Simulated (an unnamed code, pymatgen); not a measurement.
# Simulating diffraction from SbP

Aim: the powder lines of SbP, from the structure by a short script. The structure is made up (other elements in a known structure type) and was relaxed with DFT (PBEsol) in that symmetry; it need not be stable.

Library: pymatgen 2026.9.24; kinematic powder X-ray diffraction, neutral independent atoms without anomalous dispersion, Lorentz-polarisation factor of an unpolarised beam without monochromator.

## Run 1: Cu Kα (mean) X-rays, λ = 1.54184 Å

run.py:

```python
from pymatgen.analysis.diffraction.xrd import XRDCalculator
from pymatgen.core import Lattice, Structure

s = Structure.from_spacegroup(
    "R-3m", Lattice.hexagonal(3.91398, 9.73983),
    ["Sb", "P"],
    [[2/3, 1/3, 0.83333],
     [0, 0, 0]], tol=1e-3)
print(s.composition.formula, "|", len(s), "sites | density %.3f g/cm^3" % s.density)
calc = XRDCalculator(wavelength="CuKa", debye_waller_factors={"Sb": 1.2, "P": 1.5})
pat = calc.get_pattern(s, two_theta_range=(5, 85))
print("2theta      d       I   hkl x multiplicity")
for tt, d, i, hkls in zip(pat.x, pat.d_hkls, pat.y, pat.hkls):
    if i >= 2:
        print("%7.3f %7.4f %7.2f  " % (tt, d, i) + " ".join("(" + " ".join(map(str, h["hkl"])) + ")x%d" % h["multiplicity"] for h in hkls))
```

```console
$ python run.py
```

```text
Sb3 P3 | 6 sites | density 5.888 g/cm^3
2theta      d       I   hkl x multiplicity
 27.473  3.2466   17.86  (0 0 0 3)x2
 27.869  3.2013   51.64  (1 0 -1 1)x12
 32.175  2.7821  100.00  (1 0 -1 2)x12
 45.888  1.9776   33.39  (1 0 -1 4)x12
 46.399  1.9570   32.19  (2 -1 -1 0)x6
 54.317  1.6889    7.19  (1 0 -1 5)x12
 54.769  1.6760   13.98  (2 -1 -1 3)x12
 54.995  1.6697    6.89  (2 0 -2 1)x12
 56.707  1.6233    5.40  (0 0 0 6)x2
 57.584  1.6006   15.33  (2 0 -2 2)x12
 67.313  1.3910    8.81  (2 0 -2 4)x12
 73.586  1.2872    2.49  (1 0 -1 7)x12
 74.161  1.2786    2.42  (2 0 -2 5)x12
 74.735  1.2702    4.72  (3 -1 -2 1)x24
 76.198  1.2494   11.48  (2 -1 -1 6)x12
 76.956  1.2390   11.11  (3 -1 -2 2)x24
 84.570  1.1458    4.13  (1 0 -1 8)x12
```

Time and hardware: 1.4 s on 4 threads of Arm Neoverse V1, on a shared host, peak memory 0.19 GiB.

17 lines are printed; the strongest is 012 at 32.17° (d = 2.782 Å).

## Run 2: Cu Kα (mean) X-rays, λ = 1.54184 Å, another structure (SbP, R3m)

sample.cif:

```cif
data_sample
_cell_length_a 3.92478
_cell_length_b 3.92478
_cell_length_c 10.08230
_cell_angle_alpha 90.0000
_cell_angle_beta 90.0000
_cell_angle_gamma 120.0000
_space_group_name_H-M_alt 'R3m'
_space_group_IT_number 160
loop_
_space_group_symop_operation_xyz
  'x,y,z'
  '-y,x-y,z'
  '-x+y,-x,z'
  '-y,-x,z'
  '-x+y,y,z'
  'x,x-y,z'
  'x+666667/1000000,y+333333/1000000,z+333333/1000000'
  '-y+666667/1000000,x-y+333333/1000000,z+333333/1000000'
  '-x+y+666667/1000000,-x+333333/1000000,z+333333/1000000'
  '-y+666667/1000000,-x+333333/1000000,z+333333/1000000'
  '-x+y+666667/1000000,y+333333/1000000,z+333333/1000000'
  'x+666667/1000000,x-y+333333/1000000,z+333333/1000000'
  'x+333333/1000000,y+666667/1000000,z+666667/1000000'
  '-y+333333/1000000,x-y+666667/1000000,z+666667/1000000'
  '-x+y+333333/1000000,-x+666667/1000000,z+666667/1000000'
  '-y+333333/1000000,-x+666667/1000000,z+666667/1000000'
  '-x+y+333333/1000000,y+666667/1000000,z+666667/1000000'
  'x+333333/1000000,x-y+666667/1000000,z+666667/1000000'
loop_
_atom_site_label
_atom_site_type_symbol
_atom_site_fract_x
_atom_site_fract_y
_atom_site_fract_z
_atom_site_occupancy
  Sb1 Sb 0.666667 0.333333 0.09575 1
  P1 P 0.000000 0.000000 0.23032 1
```

Changes to run.py:

```diff
@@ -2 +2 @@
-from pymatgen.core import Lattice, Structure
+from pymatgen.core import Structure
@@ -4,5 +4 @@
-s = Structure.from_spacegroup(
-    "R-3m", Lattice.hexagonal(3.91398, 9.73983),
-    ["Sb", "P"],
-    [[2/3, 1/3, 0.83333],
-     [0, 0, 0]], tol=1e-3)
+s = Structure.from_file("sample.cif")
```

```console
$ python run.py
```

```text
Sb3 P3 | 6 sites | density 5.657 g/cm^3
2theta      d       I   hkl x multiplicity
 26.522  3.3608   22.60  (0 0 0 3)x2
 27.697  3.2209   52.85  (1 0 -1 1)x12
 31.751  2.8182  100.00  (1 0 -1 2)x12
 44.763  2.0246   32.35  (1 0 -1 4)x12
 46.264  1.9624   32.12  (2 -1 -1 0)x6
 52.787  1.7342   10.80  (1 0 -1 5)x12
 54.119  1.6946   16.45  (2 -1 -1 3)x12
 54.616  1.6804    4.87  (0 0 0 6)x2
 54.777  1.6758    7.02  (2 0 -2 1)x12
 57.202  1.6104   15.13  (2 0 -2 2)x12
 66.336  1.4091    8.30  (2 0 -2 4)x12
 71.086  1.3262    4.63  (1 0 -1 7)x12
 72.775  1.2995    3.50  (2 0 -2 5)x12
 74.313  1.2764    9.89  (2 -1 -1 6)x12
 74.449  1.2744    4.80  (3 -1 -2 1)x24
 76.525  1.2449   10.91  (3 -1 -2 2)x24
 81.445  1.1817    3.11  (1 0 -1 8)x12
 84.681  1.1446    7.37  (3 -1 -2 4)x24
```

Time and hardware: 1.5 s on 4 threads of Arm Neoverse V1 (shared host), peak memory 0.19 GiB.

18 lines are printed; the strongest is 012 at 31.75° (d = 2.818 Å).

**Reading.** The cell of run 1 is trigonal, R-3m. All indices obey -h+k+l=3n, so the lattice is rhombohedrally centred (R). The space group sets no further condition on zones or rows. Absences alone leave R3, R-3, R32, R3m and R-3m; intensities must choose among them. pymatgen writes hexagonal indices with four numbers and prints one member of each family of equal d, which need not be the member that the centring allows; its multiplicities count absent members too.

[Logs are printed without paths, hosts, clocks, repeated set-up lines and the standing remarks that a program may print on its own settings, such as how far it seeks lower states.]

[A formula made up here can match a known compound.]
